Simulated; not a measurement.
**TiSe2 monolayer (2H): modes against uniaxial strain along the armchair direction, normal to a, with the width clamped**

Aim: how do the optical modes of TiSe2 monolayer (2H) shift and split under this strain?

Main program and level: unnamed code; DFT PBE, scalar-relativistic, plane waves, PAW; PAW set soft_1.

**1. The starting structure**

The cell holds 3 atoms: 1 Ti and 2 Se. Cell: a = 3.500 Å, b = 3.500 Å, c = 30.460 Å, α = 90.0°, β = 90.0°, γ = 120.0°. Vacuum lies along c. The height across the vacuum is the one that the program set for its solve, not the one typed.

**2. A rough relaxation first**

The start is far from rest, so a relaxation with loose tolerances brings it close first. The program lengthens the typed cell of 20.0 Å along the normal to 30.5 Å, as its cut-off of the electrostatics needs, and moves no atom.

File input.yaml:

```yaml
crystal:
  lattice:
    - [3.5, 0.0, 0.0]
    - [-1.75, 3.03109, 0.0]
    - [0.0, 0.0, 20.0]
  atoms:
    - { symbol: Ti, position: [0.333333, 0.666667, 0.5] }
    - { symbol: Se, position: [0.666667, 0.333333, 0.58325] }
    - { symbol: Se, position: [0.666667, 0.333333, 0.41675] }
  periodic: [true, true, false]
kpoints:
  mp_grid: { grid: [6, 6, 1] }
hamiltonian:
  xc: pbe
  pseudopotentials: { kind: paw, paw: { folder: soft_1 } }
scf:
  occupations: { method: gaussian, width: 0.1 }
output:
  forces: true
  stress: true
  eigenvalues: true
relax:
  adjacent_minimum: "off"
  f_tol: 0.05
  max_steps: 80
  cell: { stress_2d_tol: 0.02 }
```

Launch:

```console
$ dft run input.yaml --threads 4 --pin off --max-ram 16384MiB --backend cpu --events-out ev --progress --plain --runs-dir out
```

Numbers of over 12 decimals in the logs are rounded to 6 here.

Output:

```text
[...]
F+E_penalty+E_count = -13440.84877203 eV   max|allowed force component| = 1.495e-4 eV/Å   (the final SCF, on the basis selected at the relaxed cell)
  cell:  # Å, volume = 322.7750 Å³
    - [3.497999, 0, 0.0]
    - [-1.749000, 3.029356, 0.0]
    - [0.0, 0.0, 30.46]
  atoms:
    - { symbol: Ti, position: [0.333333, 0.666667, 0.328299] }
    - { symbol: Se, position: [0.666667, 0.333333, 0.381362] }
    - { symbol: Se, position: [0.666667, 0.333333, 0.275237] }
[key lines of the parts left out:]
SCF converged after 7 iterations
Free energy (F): -13440.848772 eV
Fermi energy:    -5.871961 eV
P = ½ c Tr σ = -0.0049 N/m
```

It took 13 s on 4 threads of Arm Neoverse V1, shared host; peak memory 0.61 GiB.

Step by step:

| step | energy less that of the first step (eV) | largest force component (eV/Å) | volume (Å³) |
| --- | --- | --- | --- |
| 1 | 0.0000 | 0.6079 | 323.14 |
| 2 | 0.0898 | 1.2893 | 330.25 |
| 3 | -0.0299 | 0.0703 | 323.99 |
| 4 | -0.0305 | 0.0031 | 323.22 |
| 5 | -0.0305 | 0.0002 | 322.78 |
| 6* | -0.0305 | 0.0001 | 322.78 |

Relaxation steps marked * repeat the geometry before them on a plane-wave basis chosen anew for their cell, so energy and pressure can jump there. Relaxation step 2 was tried and not accepted.

Forces are held to the 12 operations that the run works with; a distortion that breaks them can't arise in this run.

| cell as run | before | after | change |
| --- | --- | --- | --- |
| a (Å) | 3.500 | 3.498 | -0.1 % |
| b (Å) | 3.500 | 3.498 | -0.1 % |

The atoms that moved most (Å, along periodic axes as changes of fractional coordinates times the final cell, across vacuum about the mean position):

| atom | dx | dy | dz | length |
| --- | --- | --- | --- | --- |
| Se3 | 0.000 | 0.000 | 0.049 | 0.049 |
| Se2 | 0.000 | 0.000 | -0.049 | 0.049 |

Final coordinates:

```
Ti Se
1.0
     3.49800    0.00000    0.00000
    -1.74900    3.02936    0.00000
     0.00000    0.00000   30.46000
Ti Se
1 2
Direct
  0.33333 0.66667 0.32830
  0.66667 0.33333 0.38136
  0.66667 0.33333 0.27524
```

A gap read on the k-mesh alone can miss the band edges.

Numbers from this step:

```
gap on the k-mesh : 0.6381 eV
area per atom     : 3.532 Å²
```

The relaxation ends with a largest force component of 1.5e-4 eV/Å.

**3. Bringing the structure to rest**

Harmonic phonons are second derivatives at a point where the forces vanish, and they are wanted at zero stress, so atoms and cell are relaxed first.

File input.yaml:

```yaml
crystal:
  lattice:
    - [3.49799905, 0.0, 0.0]
    - [-1.748999525, 3.0293560397, 0.0]
    - [0.0, 0.0, 30.46]
  atoms:
    - { symbol: Ti, position: [0.3333333333, 0.6666666667, 0.3282994091] }
    - { symbol: Se, position: [0.6666666667, 0.3333333333, 0.3813617492] }
    - { symbol: Se, position: [0.6666666667, 0.3333333333, 0.2752370689] }
  periodic: [true, true, false]
kpoints:
  mp_grid: { grid: [9, 9, 1] }
hamiltonian:
  xc: pbe
  pseudopotentials: { kind: paw, paw: { folder: soft_1 } }
scf:
  occupations: { method: gaussian, width: 0.02 }
output:
  forces: true
  stress: true
  eigenvalues: true
  write_density: true
  write_potential: true
  elf: true
  volumetric_format: npy
relax:
  adjacent_minimum: "off"
  f_tol: 0.005
  max_steps: 80
  cell: { stress_2d_tol: 0.02 }
```

Output:

```text
[...]
Crystal: 3 atoms, lattice volume = 322.775 Å³
Basis set: ecut = 420 eV, 6251 PW (Γ), exchange–correlation on 48×48×432 points (8 copies of the dense FFT grid, shifted against one another)
Bands: 27, of which v1, the nominal top of the filled ones, is band 22 counted from 1 (21 counted from 0)
Symmetry: 12 space group operations
[...]
k-points: 12 of 81 (time reversal used)
[...]
SCF iter   1: F=—  HF=-13441.308929 eV  |F-HF|=—  |Δ(HF+E_count)|=         —  Δρ=2.28e-2  dr2=2.02e0  ethr=3.10e-3  ⟨swp⟩=13.1  Hψ=1952  notcnv=0
[...]
SCF iter  10: F=-13440.854094 eV  HF=-13440.854094 eV  |F-HF|=5.55e-10  |Δ(HF+E_count)|=   3.19e-8  Δρ=1.96e-7  dr2=1.29e-10  ethr=1.21e-11  ⟨swp⟩=8.1  Hψ=1982  notcnv=0
SCF 1 converged in 10 iterations: F = -13440.854094 eV  dr2 = 1.29e-10
[...]
relax step   1: F+E_penalty+E_count = -13440.85409435 eV  Δ(F+E_penalty+E_count) = +0.000e0 eV  max|allowed force component| = 1.633e-2 eV/Å  Δτ_max = 0.0000 Å  P = -0.107 N/m  Ω = 322.775 Å³  fix = [c, alpha, beta]  reactions: c +0.000 N/m  (10 SCF iters, dr2 threshold 1.00e-7 eV, accepted)
Crystal: 3 atoms, lattice volume = 321.653 Å³
[...]
SCF iter   6: F=-13440.854078 eV  HF=-13440.854078 eV  |F-HF|=3.49e-8  |Δ(HF+E_count)|=   1.25e-7  Δρ=1.23e-6  dr2=8.25e-9  ethr=3.79e-11  ⟨swp⟩=12.4  Hψ=3020  notcnv=0
SCF 2 converged in 6 iterations: F = -13440.854078 eV  dr2 = 8.25e-9
[...]
relax step   2: F+E_penalty+E_count = -13440.85407793 eV  Δ(F+E_penalty+E_count) = +1.642e-5 eV  max|allowed force component| = 4.569e-2 eV/Å  Δτ_max = 0.0063 Å  P = -0.013 N/m  Ω = 321.653 Å³  energy of the carried Pulay correction = +2.976e-5 eV  fix = [c, alpha, beta]  (6 SCF iters, dr2 threshold 1.67e-8 eV, rejected (line search))
Crystal: 3 atoms, lattice volume = 322.228 Å³
[...]
SCF iter  10: F=-13440.854224 eV  HF=-13440.854224 eV  |F-HF|=2.91e-11  |Δ(HF+E_count)|=  1.82e-12  Δρ=6.90e-9  dr2=1.58e-13  ethr=1.00e-12  ⟨swp⟩=9.7  Hψ=1731  notcnv=0
SCF 3 converged in 10 iterations: F = -13440.854224 eV  dr2 = 1.58e-13
relax step   3: F+E_penalty+E_count = -13440.85422383 eV  Δ(F+E_penalty+E_count) = -1.295e-4 eV  max|allowed force component| = 4.302e-3 eV/Å  Δτ_max = 0.0023 Å  P = -0.049 N/m  Ω = 322.228 Å³  energy of the carried Pulay correction = +1.451e-5 eV  fix = [c, alpha, beta]  reactions: c +0.000 N/m  (10 SCF iters, accepted)
[...]
relax step   4: F+E_penalty+E_count = -13440.85424344 eV  Δ(F+E_penalty+E_count) = -1.961e-5 eV  max|allowed force component| = 5.085e-4 eV/Å  Δτ_max = 0.0001 Å  P = -0.006 N/m  Ω = 321.994 Å³  energy of the carried Pulay correction = +2.070e-5 eV  fix = [c, alpha, beta]  reactions: c +0.000 N/m  (6 SCF iters, dr2 threshold 3.40e-9 eV, accepted)
[...]
SCF iter   9: F=-13440.854216 eV  HF=-13440.854216 eV  |F-HF|=1.82e-11  |Δ(HF+E_count)|=  2.18e-11  Δρ=8.50e-9  dr2=5.95e-13  ethr=1.00e-12  ⟨swp⟩=6.0  Hψ=1277  notcnv=0
SCF 5 converged in 9 iterations: F = -13440.854216 eV  dr2 = 5.95e-13
relax step   5: F+E_penalty+E_count = -13440.85421609 eV  Δ(F+E_penalty+E_count) = +2.735e-5 eV  max|allowed force component| = 5.243e-4 eV/Å  Δτ_max = 0.0000 Å  P = -0.006 N/m  Ω = 321.994 Å³  fix = [c, alpha, beta]  reactions: c +0.000 N/m  stress off target by 6.09e-3 N/m on what of the cell is left free  SCF on the basis re-selected at this cell (its energy is not comparable with the rows above)  (9 SCF iters)
[...]
SCF converged after 9 iterations
Free energy (F): -13440.854216 eV
[...]
Internal energy: -13440.854216 eV  (E = F + TS)
E sigma→0 (E₀):  -13440.854216 eV
Fermi energy:    -5.867377 eV
[...]
--- Forces (eV/Å), atoms counted from 1 ---
  atom   1  Ti     0.00000000    -0.00000000    -0.00000000
  atom   2  Se     0.00000000     0.00000000     0.00052428
  atom   3  Se     0.00000000    -0.00000000    -0.00052428
  max |Σ_I F_I| component: 1.33e-16 eV/Å
--- 2D stress c σ (N/m, compression-positive) ---
       -0.006092       0.000000       0.000000
       -0.000000      -0.006092      -0.000000
        0.000000       0.000000       0.000000
  P = ½ c Tr σ = -0.0061 N/m
--- Band table (eV; the first three rows and the last of 12) ---
  k-point 0: bands = [... 18 lower, -7.0352, -6.7379, -6.1730, -6.1730, -4.6846, -3.0489, -3.0489, -2.8629, ... 1 higher]
  k-point 1: bands = [... 18 lower, -6.9971, -6.9656, -6.3841, -6.2254, -4.7950, -3.3306, -3.2214, -3.0465, ... 1 higher]
  k-point 2: bands = [... 18 lower, -7.7525, -6.8259, -6.7922, -6.4356, -5.1665, -3.4983, -3.4229, -3.3424, ... 1 higher]
  k-point 11: bands = [... 18 lower, -9.1618, -8.5519, -8.1665, -6.7011, -4.9464, -4.0732, -3.1102, -2.9152, ... 1 higher]
--- Relaxed structure (4 steps of the walk, 3 accepted, 1 SCFs on fresh bases) ---
[...]
cell:  # Å, volume = 321.9942 Å³
    - [3.493765, 0.0, 0.0]
    - [-1.746883, 3.025689, 0.0]
    - [0.0, 0.0, 30.46]
  atoms:
    - { symbol: Ti, position: [0.333333, 0.666667, 0.328299] }
    - { symbol: Se, position: [0.666667, 0.333333, 0.381435] }
    - { symbol: Se, position: [0.666667, 0.333333, 0.275163] }
```

The job ended after 20 s (4 threads; peak memory 0.63 GiB; 76 s of CPU time).

The steps of the relaxation:

| step | energy less that of the first step (eV) | largest force component (eV/Å) | volume (Å³) |
| --- | --- | --- | --- |
| 1 | 0.0000 | 0.0163 | 322.78 |
| 2 | 0.0000 | 0.0457 | 321.65 |
| 3 | -0.0001 | 0.0043 | 322.23 |
| 4 | -0.0001 | 0.0005 | 321.99 |
| 5* | -0.0001 | 0.0005 | 321.99 |

Relaxation steps marked * repeat the geometry before them on a plane-wave basis chosen anew for their cell, so energy and pressure can jump there. Relaxation step 2 was tried and not accepted.

Forces are held to the 12 operations that the run works with; a distortion that breaks them can't arise in this run.

| cell as run | before | after | change |
| --- | --- | --- | --- |
| a (Å) | 3.498 | 3.494 | -0.1 % |
| b (Å) | 3.498 | 3.494 | -0.1 % |

The relaxed structure:

```xyz
3
Lattice="3.4938 0.0000 0.0000 -1.7469 3.0257 0.0000 0.0000 0.0000 30.4600" Properties=species:S:1:pos:R:3
Ti    0.0000    2.0171   10.0000
Se    1.7469    1.0086   11.6185
Se    1.7469    1.0086    8.3815
```

Numbers from this step:

* gap on the k-mesh: 0.6119 eV
* area per atom: 3.524 Å²

ELF in the ac plane at fractional y = 0.333, with atoms of Se within 0.2 Å of it. It is the smooth field of the valence electrons, not physical close to the nuclei.

Ten even steps from '_' (0.00) to '@' (0.78), each cell a mean:
```
____________________________
____________________________
____________________________
____________________________
____________________________
____________________________
____________________________
____________________________
____________________________
____________________________
____________________________
____________________________
________________........____
::______..==**%%@@@@@@%%##++
##--..::**@@@@@@##++**%%@@@@
==::....--++####******####**
--::....--++**##************
##==..::**@@@@%%**++++%%@@@@
::______::==##%%@@@@@@@@%%**
______________..........____
____________________________
____________________________
____________________________
____________________________
```
Columns run along a (3.5 Å), rows up along c (30.5 Å). Atoms in or near the plane, at fractional coordinates: Se at (0.67, 0.38), Se at (0.67, 0.28).

Valence density in the ac plane at fractional y = 0.333, with atoms of Se within 0.2 Å of it. It is the smooth field of the valence electrons, not physical close to the nuclei.

Values in e/Å³, 24 rows by 14 columns, each cell a mean:
```
 0  0  0  0  0  0  0  0  0  0  0  0  0  0
 0  0  0  0  0  0  0  0  0  0  0  0  0  0
 0  0  0  0  0  0  0  0  0  0  0  0  0  0
 0  0  0  0  0  0  0  0  0  0  0  0  0  0
 0  0  0  0  0  0  0  0  0  0  0  0  0  0
 0  0  0  0  0  0  0  0  0  0  0  0  0  0
 0  0  0  0  0  0  0  0  0  0  0  0  0  0
 0  0  0  0  0  0  0  0  0  0  0  0  0  0
 0  0  0  0  0  0  0  0  0  0  0  0  0  0
 0  0  0  0  0  0  0  0  0  0  0  0  0  0
 0  0  0  0  0  0  0  0  0  0  0  0  0  0
 0  0  0  0  0  0  0  0  0  0  0  0  0  0
 0  0  0  0  0  0  0  0  0  0  0  0  0  0
 0  0  0  0  0  0  0  0  0  0  0  0  0  0
 0  0  0  0  0  0  1  2 10 22 16  4  1  0
 0  0  0  0  0  0  0  1  2  3  2  1  1  0
 0  0  0  0  0  0  0  1  1  1  1  1  0  0
 0  0  0  0  0  0  1  2 11 23 17  4  1  1
 0  0  0  0  0  0  0  0  0  0  0  0  0  0
 0  0  0  0  0  0  0  0  0  0  0  0  0  0
 0  0  0  0  0  0  0  0  0  0  0  0  0  0
 0  0  0  0  0  0  0  0  0  0  0  0  0  0
 0  0  0  0  0  0  0  0  0  0  0  0  0  0
 0  0  0  0  0  0  0  0  0  0  0  0  0  0
```
Columns run along a (3.5 Å), rows up along c (30.5 Å). Atoms in or near the plane, at fractional coordinates: Se at (0.67, 0.38), Se at (0.67, 0.28).

Electrostatic potential energy in the ac plane at fractional y = 0.333, with atoms of Se within 0.2 Å of it. With pseudopotentials it is smooth inside the atoms' cores, unlike the true potential.

Ten even steps from '_' (-18 eV) to '@' (0 eV), each cell a mean:
```
@@@@@@@@@@@@@@@@@@@@@@@@@@@@
@@@@@@@@@@@@@@@@@@@@@@@@@@@@
@@@@@@@@@@@@@@@@@@@@@@@@@@@@
@@@@@@@@@@@@@@@@@@@@@@@@@@@@
@@@@@@@@@@@@@@@@@@@@@@@@@@@@
@@@@@@@@@@@@@@@@@@@@@@@@@@@@
@@@@@@@@@@@@@@@@@@@@@@@@@@@@
@@@@@@@@@@@@@@@@@@@@@@@@@@@@
@@@@@@@@@@@@@@@@@@@@@@@@@@@@
@@@@@@@@@@@@@@@@@@@@@@@@@@@@
@@@@@@@@@@@@@@@@@@@@@@@@@@@@
@@@@@@@@@@@@@@@@@@@@@@@@@@@@
@@@@@@@@@@@@@@@@@@@@@@@@@@@@
@@@@@@@@@@@@@@@@%%%%%%%%@@@@
##%%%%%%##++..__==++++::__--
++++++++++++==------------++
++======++++++----------==++
##%%%%%%##++..__==**++..__::
@@@@@@@@@@@@@@%%%%####%%%%@@
@@@@@@@@@@@@@@@@@@@@@@@@@@@@
@@@@@@@@@@@@@@@@@@@@@@@@@@@@
@@@@@@@@@@@@@@@@@@@@@@@@@@@@
@@@@@@@@@@@@@@@@@@@@@@@@@@@@
@@@@@@@@@@@@@@@@@@@@@@@@@@@@
```
Columns run along a (3.5 Å; values clipped at the 3rd and 97th percentile), rows up along c (30.5 Å). Atoms in or near the plane, at fractional coordinates: Se at (0.67, 0.38), Se at (0.67, 0.28).

**4. Tight relaxation**

Phonons need small forces and stress, so the relaxation is finished with tight tolerances on 9×9×1 k points.

input.yaml, the sections that differ from step 3:

```yaml
crystal:
  lattice:
    - [3.4937652913, 0.0, 0.0]
    - [-1.7468826457, 3.0256894971, 0.0]
    - [0.0, 0.0, 30.46]
  atoms:
    - { symbol: Ti, position: [0.3333333333, 0.6666666667, 0.3282994091] }
    - { symbol: Se, position: [0.6666666667, 0.3333333333, 0.381435443] }
    - { symbol: Se, position: [0.6666666667, 0.3333333333, 0.2751633751] }
  periodic: [true, true, false]
scf:
  occupations: { method: fixed }
relax:
  adjacent_minimum: "off"
  f_tol: 0.001
  max_steps: 60
  cell: { stress_2d_tol: 0.002 }
# kpoints, hamiltonian, output: as in step 3
```

Output:

```text
[...]
Crystal: 3 atoms, lattice volume = 321.994 Å³
Basis set: ecut = 420 eV, 6251 PW (Γ), exchange–correlation on 48×48×432 points (8 copies of the dense FFT grid, shifted against one another)
Bands: 27, of which v1, the nominal top of the filled ones, is band 22 counted from 1 (21 counted from 0)
Symmetry: 12 space group operations
[...]
k-points: 12 of 81 (time reversal used)
[...]
--- Relaxed structure (3 steps of the walk, 3 accepted, 1 SCFs on fresh bases) ---
[...]
cell:  # Å, volume = 321.9577 Å³
    - [3.493568, 2.886595349564893e-11, 0.0]
    - [-1.746784, 3.025518, 0.0]
    - [0.0, 0.0, 30.46]
  atoms:
    - { symbol: Ti, position: [0.333333, 0.666667, 0.328299] }
    - { symbol: Se, position: [0.666667, 0.333333, 0.381439] }
    - { symbol: Se, position: [0.666667, 0.333333, 0.275160] }
[key lines of the parts left out:]
SCF converged after 10 iterations
Free energy (F): -13440.854217 eV
Fermi energy:    -6.172231 eV
P = ½ c Tr σ = -0.0015 N/m
```

The job ended after 16 s (4 threads; peak memory 0.63 GiB; 60 s of CPU time).

Little changed from the start: no atom moved by 0.005 Å and no cell edge by 0.1 %.

This step gave:

```
gap on the k-mesh : 0.6113 eV
area per atom     : 3.523 Å²
```

Electrostatic potential energy in the ac plane at fractional y = 0.333, with atoms of Se within 0.2 Å of it. With pseudopotentials it is smooth inside the atoms' cores, unlike the true potential.

Values in eV, 24 rows by 14 columns, each cell a mean:
```
  0   0   0   0   0   0   0   0   0   0   0   0   0   0
  0   0   0   0   0   0   0   0   0   0   0   0   0   0
  0   0   0   0   0   0   0   0   0   0   0   0   0   0
  0   0   0   0   0   0   0   0   0   0   0   0   0   0
  0   0   0   0   0   0   0   0   0   0   0   0   0   0
  0   0   0   0   0   0   0   0   0   0   0   0   0   0
  0   0   0   0   0   0   0   0   0   0   0   0   0   0
  0   0   0   0   0   0   0   0   0   0   0   0   0   0
  0   0   0   0   0   0   0   0   0   0   0   0   0   0
  0   0   0   0   0   0   0   0   0   0   0   0   0   0
  0   0   0   0   0   0   0   0   0   0   0   0   0   0
  0   0   0   0   0   0   0   0   0   0   0   0   0   0
  0   0   0   0   0   0   0   0   0   0   0   0   0   0
 -1   0   0   0   0  -1  -1  -2  -2  -3  -2  -2  -1  -1
 -5  -3  -2  -2  -4  -8 -15 -16 -10  -7  -8 -14 -17 -12
 -7  -8  -9  -8  -8  -8 -10 -12 -12 -11 -11 -12 -11  -8
 -8  -9 -10 -10  -8  -8  -9 -11 -11 -11 -11 -11 -10  -8
 -5  -3  -2  -2  -4  -9 -16 -17 -10  -7  -8 -14 -18 -13
 -1   0   0   0  -1  -1  -2  -3  -3  -4  -4  -3  -2  -1
  0   0   0   0   0   0   0   0   0   0   0   0   0   0
  0   0   0   0   0   0   0   0   0   0   0   0   0   0
  0   0   0   0   0   0   0   0   0   0   0   0   0   0
  0   0   0   0   0   0   0   0   0   0   0   0   0   0
  0   0   0   0   0   0   0   0   0   0   0   0   0   0
```
Columns run along a (3.5 Å; values clipped at the 3rd and 97th percentile), rows up along c (30.5 Å). Atoms in or near the plane, at fractional coordinates: Se at (0.67, 0.38), Se at (0.67, 0.28).

ELF in the ac plane at fractional y = 0.333, with atoms of Se within 0.2 Å of it. It is the smooth field of the valence electrons, not physical close to the nuclei.

Ten even steps from '0' (0.00) to '9' (0.78), each cell a mean:
```
00000000000000
00000000000000
00000000000000
00000000000000
00000000000000
00000000000000
00000000000000
00000000000000
00000000000000
00000000000000
00000000000000
00000000000000
00000000111100
20001468999875
73126999756899
42113577666776
32113567666666
74126998655899
20002478999986
00000001111100
00000000000000
00000000000000
00000000000000
00000000000000
```
Columns run along a (3.5 Å), rows up along c (30.5 Å). Atoms in or near the plane, at fractional coordinates: Se at (0.67, 0.38), Se at (0.67, 0.28).

Valence density in the ac plane at fractional y = 0.333, with atoms of Se within 0.2 Å of it. It is the smooth field of the valence electrons, not physical close to the nuclei.

Ten steps, logarithmic in the rise over the least value, from '0' (0 e/Å³) to '9' (23 e/Å³), each cell a mean:
```
00000000000000
00000000000000
00000000000000
00000000000000
00000000000000
00000000000000
00000000000000
00000000000000
00000000000000
00000000000000
00000000000000
00000000000000
00000000000000
00000000010000
10001125899632
11111123455322
11111122343221
10001225899632
00000000111100
00000000000000
00000000000000
00000000000000
00000000000000
00000000000000
```
Columns run along a (3.5 Å), rows up along c (30.5 Å). Atoms in or near the plane, at fractional coordinates: Se at (0.67, 0.38), Se at (0.67, 0.28).

The largest force component left is 0.34 meV/Å, within the tolerances set.

(Part 1 of 2 ends here.)

[Logs are printed without paths, hosts, clocks, repeated set-up lines and the standing remarks that a program may print on its own settings, such as how far it seeks lower states.]

[Hosts, paths, dates, database ids (printed as entryN), source tags and the programs' standing remarks are cut or masked in the printed files.]
